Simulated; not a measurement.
**Al(111) / 3 layers Pt(111) / Al(111): resistance against film thickness**

How does the resistance across the layers grow with the film in Al(111) / 3 layers Pt(111) / Al(111)?

Program: an electronic-structure code. Level of theory: plane-wave DFT, PBE, PAW files; ballistic transport by layer matching (Landauer), zero bias; PAW set soft_1. Results are calculated unless marked as measured.

This is a report of a sequence of runs, with most program output left out.

**1. Starting point**

The cell holds 12 atoms: 9 Al and 3 Pt. Cell: a = 2.862 Å, b = 2.862 Å, c = 27.410 Å, α = 90.0°, β = 90.0°, γ = 120.0°. It derives from Al and Pt. Regions: lead, 9 atoms (9 Al); films, 3 atoms (3 Pt). The structure is stacked along c, and the current runs across the ab planes.

**2. With 3 layers**

The film is laid into the lead at the lead's in-plane lattice, and the cell closes on the lead's own image. The mesh across the current, 30×30, is finer than the density's, because channels open and close sharply across the zone. Energies from -1 to 1 eV in steps of 0.036 eV cover the slope of the Fermi function at 300 K, so the program can form a conductance.

The input, input.yaml:

```yaml
crystal:
  lattice:
    - [2.862347037, 0.0, 0.0]
    - [-1.4311735185, 2.4788652485, 0.0]
    - [0.0, 0.0, 27.4097821374]
  atoms:
    - { symbol: Al, position: [0.0, 0.0, 0.0426325273] }
    - { symbol: Al, position: [0.3333333333, 0.6666666667, 0.1278975818] }
    - { symbol: Al, position: [0.6666666667, 0.3333333333, 0.2131626364] }
    - { symbol: Al, position: [0.0, 0.0, 0.2984276909] }
    - { symbol: Pt, position: [0.3333333333, 0.6666666667, 0.379829303] }
    - { symbol: Pt, position: [0.6666666667, 0.3333333333, 0.4573674727] }
    - { symbol: Pt, position: [0.0, 0.0, 0.5349056424] }
    - { symbol: Al, position: [0.3333333333, 0.6666666667, 0.6163072545] }
    - { symbol: Al, position: [0.6666666667, 0.3333333333, 0.7015723091] }
    - { symbol: Al, position: [0.0, 0.0, 0.7868373636] }
    - { symbol: Al, position: [0.3333333333, 0.6666666667, 0.8721024182] }
    - { symbol: Al, position: [0.6666666667, 0.3333333333, 0.9573674727] }
kpoints:
  mp_grid: { grid: [15, 15, 1] }
hamiltonian:
  xc: pbe
  pseudopotentials: { kind: paw, paw: { folder: soft_1 } }
scf:
  occupations: { method: fermi_dirac, width: 0.1 }
output:
  transmission: { leads: [[0, 1]], kmesh: [30, 30], e_range: [-1.0, 1.0], de: 0.036 }
  write_potential: true
  write_density: true
  volumetric_format: npy
  elf: true
```

On the command line:

```bash
$ dft run input.yaml --threads 4 --pin off --max-ram 8192MiB --backend cpu --events-out ev --progress --plain --runs-dir out
```

It took 60 s on 4 threads of Intel Xeon Platinum 8375C at 2.90GHz (Ice Lake), shared host; peak memory 0.71 GiB; 3.7 min of CPU time.

Numbers from this step:

```
free energy                                                                : -42412.8719 eV
energy at zero smearing                                                    : -42412.7552 eV
Fermi energy                                                               : 11.49 eV
cell area                                                                  : 7.095 Å²
step of the lead's potential                                               : 6.8 meV
ballistic conductance of the lead                                          : 1.48e15 S/m²
estimated errors of the lead's conductance                                 : 0, 3.8, 0.4 % (band edges, k-mesh, distance from neutral)
lead conductance per cell                                                  : 1.353 G₀
conductance of the junction                                                : 6.81e14 S/m²
junction conductance per cell                                              : 0.6236 G₀
estimated errors of the junction's conductance                             : 0.2, 0, 3.3, 2.8, 0.5 % (energy step, band edges, k-mesh, leads' steps, distance from neutral)
area resistance that the stack adds (contact term taken off, spin by spin) : 0.7917 fΩ m²
```

Per spin. Table of transmission, zone mean by energy, zero at the Fermi level:

| energy (eV) | transmission, zone mean |
| --- | --- |
| -1.000 | 0.517 |
| -0.964 | 0.497 |
| -0.892 | 0.503 |
| -0.856 | 0.525 |
| -0.820 | 0.533 |
| -0.784 | 0.530 |
| -0.748 | 0.502 |
| -0.676 | 0.491 |
| -0.640 | 0.501 |
| -0.568 | 0.508 |
| -0.532 | 0.510 |
| -0.460 | 0.502 |
| -0.424 | 0.527 |
| -0.388 | 0.554 |
| -0.352 | 0.536 |
| -0.316 | 0.531 |
| -0.244 | 0.588 |
| -0.208 | 0.600 |
| -0.136 | 0.586 |
| -0.100 | 0.601 |
| -0.028 | 0.619 |
| 0.008 | 0.624 |
| 0.080 | 0.632 |
| 0.116 | 0.636 |
| 0.188 | 0.661 |
| 0.224 | 0.669 |
| 0.296 | 0.681 |
| 0.332 | 0.682 |
| 0.404 | 0.680 |
| 0.440 | 0.681 |
| 0.512 | 0.685 |
| 0.548 | 0.689 |
| 0.620 | 0.686 |
| 0.656 | 0.685 |
| 0.728 | 0.697 |
| 0.764 | 0.700 |
| 0.836 | 0.715 |
| 0.872 | 0.725 |
| 0.908 | 0.731 |
| 0.944 | 0.731 |
| 0.980 | 0.717 |

Per spin. Open channels, zone mean, lead against energy, zero at the Fermi level:

energy (eV), open channels, zone mean, lead and a bar from the least value:
```
   -1.000       1.25 #
   -0.964       1.25 #
   -0.892       1.27 ###
   -0.856       1.28 ####
   -0.784       1.25 #
   -0.748       1.25 #
   -0.676       1.28 ####
   -0.640       1.28 ####
   -0.568       1.27 ###
   -0.532       1.25 #
   -0.460       1.24 
   -0.424       1.25 #
   -0.352       1.25 #
   -0.316       1.31 ######
   -0.244       1.30 ######
   -0.208       1.26 ##
   -0.136       1.29 ####
   -0.100       1.33 ########
   -0.028       1.35 ###########
    0.008       1.35 ###########
    0.080       1.39 ##############
    0.116       1.39 ###############
    0.188       1.42 #################
    0.224       1.44 ###################
    0.296       1.44 ###################
    0.332       1.46 #####################
    0.404       1.44 ###################
    0.440       1.45 ####################
    0.512       1.47 ######################
    0.548       1.48 #######################
    0.620       1.51 ##########################
    0.656       1.51 ##########################
    0.728       1.49 ########################
    0.764       1.48 #######################
    0.836       1.51 ##########################
    0.872       1.52 ###########################
    0.944       1.55 ##############################
    0.980       1.55 ##############################
```

Transmission over k1 and k2. At 0.0080 eV from the Fermi level.

Values, 12 rows by 16 columns, each cell a mean:
```
0.84 0.99 0.93 0.61 0.34 0.48 0.85 0.98 1.03 0.44 0.21 0.19 0.26 0.25 0.19 0.25
0.47 0.97 0.99 0.87 0.71 0.69 0.72 0.95 0.98 0.93 0.35 0.17 0.20 0.06 0.17 0.20
0.10 0.63 0.80 0.96 0.95 0.89 0.90 0.97 0.97 0.83 0.64 0.22 0.17 0.20 0.15 0.27
0.13 0.57 0.70 0.85 0.90 0.73 0.76 0.72 0.76 0.92 0.73 0.63 0.30 0.20 0.16 0.21
0.51 0.84 0.74 0.85 0.94 0.64 0.50 0.61 0.54 0.73 0.90 0.82 0.72 0.81 0.49 0.26
1.05 0.98 0.97 0.98 0.89 0.61 0.54 0.77 0.60 0.61 0.61 0.84 0.95 0.98 0.97 0.92
0.66 0.71 0.97 0.91 0.91 0.87 0.65 0.64 0.70 0.72 0.52 0.78 0.96 0.91 0.93 0.98
0.20 0.20 0.38 0.60 0.64 0.78 0.91 0.71 0.52 0.54 0.53 0.79 0.92 0.74 0.61 0.69
0.13 0.21 0.18 0.19 0.23 0.60 0.74 0.95 0.84 0.91 0.89 0.86 0.95 0.80 0.67 0.25
0.16 0.28 0.08 0.15 0.23 0.31 0.78 0.96 0.99 0.88 0.79 0.82 0.93 0.96 0.83 0.61
0.24 0.16 0.15 0.16 0.17 0.18 0.43 0.93 0.98 0.88 0.65 0.67 0.65 0.94 0.98 0.99
0.87 0.30 0.19 0.20 0.15 0.18 0.23 0.78 1.11 0.76 0.45 0.18 0.18 0.46 0.68 0.94
```
Columns: k1 (b1) from -0.5 to 0.467; rows upwards: k2 (b2) from -0.5 to 0.467.

Open channels over k1 and k2. At 0.0080 eV from the Fermi level.

Values, 12 rows by 16 columns, each cell a mean:
```
1.72 1.37 1.95 1.63 1.00 1.32 1.79 1.60 1.60 1.87 2.00 2.00 1.60 1.76 2.00 2.00
1.48 1.99 1.87 1.12 1.00 1.00 1.01 1.41 1.79 1.89 1.65 1.92 1.23 0.75 1.47 2.00
1.40 1.24 1.00 1.00 1.00 1.00 1.00 1.00 1.00 1.00 1.35 1.40 1.36 1.20 1.04 1.79
1.40 1.03 1.00 1.00 1.00 1.00 1.00 1.00 1.00 1.00 1.00 1.00 1.20 1.79 2.00 2.00
1.69 1.67 1.03 1.00 1.00 1.00 1.00 1.00 1.00 1.00 1.00 1.00 1.08 1.75 1.73 2.00
1.72 1.75 1.56 1.00 1.00 1.00 1.00 1.00 1.00 1.00 1.00 1.00 1.00 1.45 1.84 1.63
2.00 1.63 1.95 1.20 1.00 1.00 1.00 1.00 1.00 1.00 1.00 1.00 1.00 1.05 1.65 1.57
1.57 2.00 1.65 1.55 1.00 1.00 1.00 1.00 1.00 1.00 1.00 1.00 1.00 1.00 1.04 1.81
1.59 1.91 1.80 1.69 1.00 1.00 1.00 1.00 1.00 1.00 1.00 1.00 1.00 1.00 1.00 1.00
1.59 1.43 0.81 0.92 1.69 1.59 1.56 1.40 1.00 1.00 1.00 1.00 1.00 1.05 1.43 1.80
1.79 2.00 1.52 0.99 1.79 1.95 1.81 1.71 1.89 1.47 1.13 1.00 1.04 1.73 1.99 1.59
2.00 2.00 1.65 1.71 1.57 1.73 1.84 1.89 1.71 1.76 1.59 1.29 1.20 1.73 1.59 1.61
```
Columns: k1 (b1) from -0.5 to 0.467; rows upwards: k2 (b2) from -0.5 to 0.467.

Electrostatic potential energy in the ca plane at fractional y = 0.000, with atoms of Al and Pt within 0.2 Å of it. With pseudopotentials it is smooth inside the atoms' cores, unlike the true potential.

Values in eV, 5 rows by 16 columns, each cell a mean:
```
  1  10  11  13  11  11   1   1  11  12  13  11  -4 -40  -3  11
  5   9   3  10   4   9   6   5   8   0   9  -1   9  -5   9   4
 10   8  -2   9  -1   7  11  11   5 -10   5 -11  10  10  11  -1
  1  10   6  11   7  10   2   1   9   6  11   5   5 -21   6   7
  4  10  12  13  12  11   3   4  11  13  14  13  -8 -41  -7  12
```
Columns run along c (16.0 Å, from fractional 0.05 to 0.63 of the cell; values clipped at the 3rd and 97th percentile), rows up along a (2.9 Å). Atoms in or near the plane, at fractional coordinates: Al at (0.30, 0.00), Pt at (0.53, 0.00).

Valence density in the ca plane at fractional y = 0.000, with atoms of Al and Pt within 0.2 Å of it. It is the smooth field of the valence electrons, not physical close to the nuclei.

Ten steps, logarithmic in the rise over the least value, from '0' (0 e/Å³) to '9' (11 e/Å³), each cell a mean:
```
01111111111111111100012222211122224899853211
11111111111111111111112233322233323678642211
11111111111111111111112345432345432344322111
11111111111111111111112356533456432222221111
11111111111111111111112345433355432233321111
11111111111111111111112234322334323466532111
01111111111111111110112222211222224789752211
00111111101111111100011122111112225899863211
```
Columns run along c (16.0 Å, from fractional 0.05 to 0.63 of the cell), rows up along a (2.9 Å). Atoms in or near the plane, at fractional coordinates: Al at (0.30, 0.00), Pt at (0.53, 0.00).

ELF in the ca plane at fractional y = 0.000, with atoms of Al and Pt within 0.2 Å of it. It is the smooth field of the valence electrons, not physical close to the nuclei.

Values, 5 rows by 16 columns, each cell a mean:
```
0.27 0.59 0.55 0.31 0.52 0.59 0.33 0.23 0.35 0.23 0.18 0.24 0.33 0.57 0.40 0.52
0.56 0.54 0.59 0.52 0.59 0.54 0.56 0.47 0.33 0.31 0.26 0.33 0.26 0.35 0.35 0.52
0.56 0.49 0.55 0.61 0.56 0.49 0.55 0.47 0.34 0.37 0.28 0.40 0.25 0.26 0.33 0.44
0.48 0.56 0.60 0.45 0.58 0.57 0.50 0.41 0.33 0.27 0.23 0.28 0.28 0.45 0.37 0.54
0.28 0.60 0.52 0.27 0.49 0.59 0.31 0.24 0.36 0.22 0.15 0.23 0.34 0.57 0.40 0.51
```
Columns run along c (16.0 Å, from fractional 0.05 to 0.63 of the cell), rows up along a (2.9 Å). Atoms in or near the plane, at fractional coordinates: Al at (0.30, 0.00), Pt at (0.53, 0.00).

The lead's potential steps by 6.8 meV from period to period, small in itself. The program estimates the junction's conductance to 3.3 % from the k-mesh, 0.5 % from the leads' distance from neutral and 2.8 % from their steps.

By hand: 1/G − 1/G_lead = 1/0.6810 − 1/1.478 = 0.792 fΩ m² with G in 10¹⁵ S/m².

**3. With 5 layers, film layers 5**

The stack now holds 5 film layers; the k-mesh follows the cell, and the energies span -0.27 to 0.27 eV.

System of this step: Al(111) / 5 layers Pt(111) / Al(111). The cell holds 15 atoms: 10 Al and 5 Pt. Its edges and angles: a = 2.862 Å, b = 2.862 Å, c = 33.997 Å, α = 90.0°, β = 90.0°, γ = 120.0°. It derives from Al and Pt. Regions: lead, 10 atoms (10 Al); films, 5 atoms (5 Pt). The structure is stacked along c, and the current runs across the ab planes.

The input, input.yaml:

```yaml
crystal:
  lattice:
    - [2.862347037, 0.0, 0.0]
    - [-1.4311735185, 2.4788652485, 0.0]
    - [0.0, 0.0, 33.9974873831]
  atoms:
    - { symbol: Al, position: [0.0, 0.0, 0.0343716073] }
    - { symbol: Al, position: [0.3333333333, 0.6666666667, 0.1031148218] }
    - { symbol: Al, position: [0.6666666667, 0.3333333333, 0.1718580364] }
    - { symbol: Al, position: [0.0, 0.0, 0.2406012509] }
    - { symbol: Pt, position: [0.3333333333, 0.6666666667, 0.3062296436] }
    - { symbol: Pt, position: [0.6666666667, 0.3333333333, 0.3687432145] }
    - { symbol: Pt, position: [0.0, 0.0, 0.4312567855] }
    - { symbol: Pt, position: [0.3333333333, 0.6666666667, 0.4937703564] }
    - { symbol: Pt, position: [0.6666666667, 0.3333333333, 0.5562839273] }
    - { symbol: Al, position: [0.0, 0.0, 0.62191232] }
    - { symbol: Al, position: [0.3333333333, 0.6666666667, 0.6906555345] }
    - { symbol: Al, position: [0.6666666667, 0.3333333333, 0.7593987491] }
    - { symbol: Al, position: [0.0, 0.0, 0.8281419636] }
    - { symbol: Al, position: [0.3333333333, 0.6666666667, 0.8968851782] }
    - { symbol: Al, position: [0.6666666667, 0.3333333333, 0.9656283927] }
kpoints:
  mp_grid: { grid: [15, 15, 1] }
hamiltonian:
  xc: pbe
  pseudopotentials: { kind: paw, paw: { folder: soft_1 } }
scf:
  occupations: { method: fermi_dirac, width: 0.1 }
output:
  transmission:
    leads: [[0, 1]]
    kmesh: [30, 30]
    e_range: [-0.27, 0.27]
    de: 0.036
  write_potential: true
  write_density: true
  volumetric_format: npy
```

Run time: 38 s. Hardware: 4 threads; peak memory 0.94 GiB.

This step gave:

- free energy: -67999.7096 eV
- energy at zero smearing: -67999.5369 eV
- Fermi energy: 12.74 eV
- step of the lead's potential: 7.2 meV
- estimated errors of the lead's conductance: 0, 3.8, 0.5 % (band edges, k-mesh, distance from neutral)
- lead conductance per cell: 1.354 G₀
- conductance of the junction: 7.14e14 S/m²
- junction conductance per cell: 0.6539 G₀
- estimated errors of the junction's conductance: 0.1, 0, 4.9, 6.4, 1.5 % (energy step, band edges, k-mesh, leads' steps, distance from neutral)
- area resistance that the stack adds (contact term taken off, spin by spin): 0.7240 fΩ m²

Per spin. The transmission, zone mean by energy, zero at the Fermi level:

| energy (eV) | transmission, zone mean |
| --- | --- |
| -0.270 | 0.757 |
| -0.234 | 0.779 |
| -0.198 | 0.693 |
| -0.162 | 0.649 |
| -0.126 | 0.631 |
| -0.090 | 0.619 |
| -0.054 | 0.638 |
| -0.018 | 0.639 |
| 0.018 | 0.655 |
| 0.054 | 0.686 |
| 0.090 | 0.724 |
| 0.126 | 0.740 |
| 0.162 | 0.683 |
| 0.198 | 0.659 |
| 0.234 | 0.645 |
| 0.270 | 0.636 |

The conductance of the junction is 7.1e14 S/m², 4.9 % over the 6.8e14 S/m² of the last finished run, within the error estimates, leads' steps apart, of 3.3 and 4.9 %.

**4. With 6 layers, film layers 6**

The stack now holds 6 film layers; the k-mesh follows the cell, and the energies span -0.27 to 0.27 eV.

System of this step: Al(111) / 6 layers Pt(111) / Al(111). The cell holds 15 atoms: 9 Al and 6 Pt. Its edges and angles: a = 2.862 Å, b = 2.862 Å, c = 33.786 Å, α = 90.0°, β = 90.0°, γ = 120.0°. It derives from Al and Pt. Regions: lead, 9 atoms (9 Al); films, 6 atoms (6 Pt). The structure is stacked along c, and the current runs across the ab planes.

input.yaml, the sections that differ from step 3:

```yaml
crystal:
  lattice:
    - [2.862347037, 0.0, 0.0]
    - [-1.4311735185, 2.4788652485, 0.0]
    - [0.0, 0.0, 33.7856951522]
  atoms:
    - { symbol: Al, position: [0.0, 0.0, 0.0345870724] }
    - { symbol: Al, position: [0.3333333333, 0.6666666667, 0.1037612172] }
    - { symbol: Al, position: [0.6666666667, 0.3333333333, 0.172935362] }
    - { symbol: Al, position: [0.0, 0.0, 0.2421095069] }
    - { symbol: Pt, position: [0.3333333333, 0.6666666667, 0.308149304] }
    - { symbol: Pt, position: [0.6666666667, 0.3333333333, 0.3710547534] }
    - { symbol: Pt, position: [0.0, 0.0, 0.4339602029] }
    - { symbol: Pt, position: [0.3333333333, 0.6666666667, 0.4968656523] }
    - { symbol: Pt, position: [0.6666666667, 0.3333333333, 0.5597711018] }
    - { symbol: Pt, position: [0.0, 0.0, 0.6226765512] }
    - { symbol: Al, position: [0.3333333333, 0.6666666667, 0.6887163483] }
    - { symbol: Al, position: [0.6666666667, 0.3333333333, 0.7578904931] }
    - { symbol: Al, position: [0.0, 0.0, 0.827064638] }
    - { symbol: Al, position: [0.3333333333, 0.6666666667, 0.8962387828] }
    - { symbol: Al, position: [0.6666666667, 0.3333333333, 0.9654129276] }
# kpoints, hamiltonian, scf, output: as in step 3
```

Wall time 38 s (4 threads); peak memory 0.98 GiB.

Numbers from this step:

```yaml
free_energy: -79986.8718 eV
energy_at_zero_smearing: -79986.6832 eV
fermi_energy: 13.74 eV
step_of_the_lead_s_potential: 5.2 meV
estimated_errors_of_the_lead_s_conductance: 0, 3.7, 0.2 % (band edges, k-mesh, distance from neutral)
lead_conductance_per_cell: 1.351 G₀
conductance_of_the_junction: 7.02e14 S/m²
junction_conductance_per_cell: 0.6433 G₀
estimated_errors_of_the_junction_s_conductance: 0.3, 0, 4.4, 4.9, 0.1 % (energy step, band edges, k-mesh, leads' steps, distance from neutral)
area_resistance_that_the_stack_adds_contact_term_taken_off_spin_by_spin: 0.7460 fΩ m²
```

Per spin. Transmission, zone mean against energy, zero at the Fermi level:

| energy (eV) | transmission, zone mean |
| --- | --- |
| -0.270 | 0.768 |
| -0.234 | 0.800 |
| -0.198 | 0.761 |
| -0.162 | 0.755 |
| -0.126 | 0.729 |
| -0.090 | 0.657 |
| -0.054 | 0.653 |
| -0.018 | 0.641 |
| 0.018 | 0.626 |
| 0.054 | 0.654 |
| 0.090 | 0.648 |
| 0.126 | 0.681 |
| 0.162 | 0.712 |
| 0.198 | 0.755 |
| 0.234 | 0.678 |
| 0.270 | 0.633 |

The conductance of the junction is 7.0e14 S/m², 1.6 % under the 7.1e14 S/m² of the last finished run, within the error estimates, leads' steps apart, of 4.9 and 4.4 %.

**5. With 8 layers, film layers 8**

The stack now holds 8 film layers; the k-mesh follows the cell, and the energies span -0.27 to 0.27 eV.

System of this step: Al(111) / 8 layers Pt(111) / Al(111). The cell holds 18 atoms: 10 Al and 8 Pt. Cell: a = 2.862 Å, b = 2.862 Å, c = 40.373 Å, α = 90.0°, β = 90.0°, γ = 120.0°. It derives from Al and Pt. Regions: lead, 10 atoms (10 Al); films, 8 atoms (8 Pt). The structure is stacked along c, and the current runs across the ab planes.

input.yaml, the sections that differ from step 4:

```yaml
crystal:
  lattice:
    - [2.862347037, 0.0, 0.0]
    - [-1.4311735185, 2.4788652485, 0.0]
    - [0.0, 0.0, 40.3734003979]
  atoms:
    - { symbol: Al, position: [0.0, 0.0, 0.0289435191] }
    - { symbol: Al, position: [0.3333333333, 0.6666666667, 0.0868305572] }
    - { symbol: Al, position: [0.6666666667, 0.3333333333, 0.1447175954] }
    - { symbol: Al, position: [0.0, 0.0, 0.2026046335] }
    - { symbol: Pt, position: [0.3333333333, 0.6666666667, 0.2578687538] }
    - { symbol: Pt, position: [0.6666666667, 0.3333333333, 0.3105099561] }
    - { symbol: Pt, position: [0.0, 0.0, 0.3631511584] }
    - { symbol: Pt, position: [0.3333333333, 0.6666666667, 0.4157923607] }
    - { symbol: Pt, position: [0.6666666667, 0.3333333333, 0.468433563] }
    - { symbol: Pt, position: [0.0, 0.0, 0.5210747653] }
    - { symbol: Pt, position: [0.3333333333, 0.6666666667, 0.5737159676] }
    - { symbol: Pt, position: [0.6666666667, 0.3333333333, 0.6263571699] }
    - { symbol: Al, position: [0.0, 0.0, 0.6816212902] }
    - { symbol: Al, position: [0.3333333333, 0.6666666667, 0.7395083283] }
    - { symbol: Al, position: [0.6666666667, 0.3333333333, 0.7973953665] }
    - { symbol: Al, position: [0.0, 0.0, 0.8552824046] }
    - { symbol: Al, position: [0.3333333333, 0.6666666667, 0.9131694428] }
    - { symbol: Al, position: [0.6666666667, 0.3333333333, 0.9710564809] }
# kpoints, hamiltonian, scf, output: as in step 4
```

The job ended after 53 s (4 threads; peak memory 1.2 GiB; 3.2 min of CPU time).

This step gave:

| Property | Result |
| --- | --- |
| free energy | -105573.7068 eV |
| energy at zero smearing | -105573.4613 eV |
| Fermi energy | 14.41 eV |
| step of the lead's potential | 6.5 meV |
| estimated errors of the lead's conductance | 0, 3.7, 0.3 % (band edges, k-mesh, distance from neutral) |
| conductance of the junction | 7.10e14 S/m² |
| junction conductance per cell | 0.6504 G₀ |
| estimated errors of the junction's conductance | 0.5, 0, 6, 6.6, 1.1 % (energy step, band edges, k-mesh, leads' steps, distance from neutral) |
| area resistance that the stack adds (contact term taken off, spin by spin) | 0.7303 fΩ m² |

Per spin. Transmission, zone mean against energy, zero at the Fermi level:

| energy (eV) | transmission, zone mean |
| --- | --- |
| -0.270 | 0.633 |
| -0.234 | 0.731 |
| -0.198 | 0.759 |
| -0.162 | 0.732 |
| -0.126 | 0.724 |
| -0.090 | 0.713 |
| -0.054 | 0.663 |
| -0.018 | 0.661 |
| 0.018 | 0.645 |
| 0.054 | 0.646 |
| 0.090 | 0.621 |
| 0.126 | 0.597 |
| 0.162 | 0.606 |
| 0.198 | 0.634 |
| 0.234 | 0.625 |
| 0.270 | 0.687 |

The conductance of the junction is 7.1e14 S/m², 1.1 % over the 7.0e14 S/m² of the last finished run, within the error estimates, leads' steps apart, of 4.4 and 6 %.

(Part 1 of 2 ends here.)

[Logs are printed without paths, hosts, clocks, repeated set-up lines and the standing remarks that a program may print on its own settings, such as how far it seeks lower states.]

[Hosts, paths, dates, database ids (printed as entryN), source tags and the programs' standing remarks are cut or masked in the printed files.]
